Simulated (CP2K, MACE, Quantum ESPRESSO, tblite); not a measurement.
# Bulk modulus two ways: fluorite-type ZrO2, displaced supercell (96 atoms), QE, PBE

The cell holds 96 atoms (32 Zr and 64 O). Recipe: fluorite-type ZrO2 (a = 5.07 Å), 2 x 2 x 2 conventional cells; every coordinate displaced by a Gaussian of 0.09 Å.

Calculated with Quantum ESPRESSO 7.5: PBE; plane waves, SSSP efficiency, 60/480 Ry; k-points Γ. The cell is scaled evenly by ±3 % in volume, with fractional positions held.

| volume (Å³/atom) | energy less the middle row's (meV/atom) | pressure (GPa) |
| --- | --- | --- |
| 10.535 | 38.176 | 22.971 |
| 10.860 | 0.000 | 13.863 |
| 11.186 | -20.786 | 6.001 |

**Question.** Find the bulk modulus at the middle volume from the pressures and from the energies, and check the printed pressure against the slope of the energy (1 meV/Å³ = 0.16022 GPa).

Worked:

The step is h = 0.3258 Å³. From pressures: B = −V dP/dV = 10.860 × (22.971 − (6.001)) / (2 × 0.3258) = 283 GPa.

From energies: B = V d²E/dV² = 10.860 × (38.176 + (-20.786)) / 0.3258² = 1779 meV/Å³ = 285 GPa.

Slope: P = −dE/dV = −(-20.786 − (38.176)) / (2 × 0.3258) = 90.5 meV/Å³ = 14.50 GPa, against 13.86 GPa printed.

The two moduli agree within 1 %.

A central difference over ±3 % overstates P by about B(1 + B′)(0.03)²/6, some 0.21 GPa for B′ = 4. A stress printed at a finite cutoff holds the number of plane waves fixed and tends to come out low, which is the sign found here.

Limits: three points, a static cell at zero temperature, the cell shape held; the modulus is that at 13.9 GPa, not at zero pressure.

Measured cost of the runs behind these results (Quantum ESPRESSO's pw.x, SCF, PBE, ZrO2, 96 atoms, k-mesh 1×1×1): 3 runs, 10 to 12 min each, on 1 thread of Intel Xeon Platinum 8559C (Emerald Rapids), shared host.

[Hosts, paths, dates, database ids (printed as entryN), source tags and the programs' standing remarks are cut or masked in the printed files.]
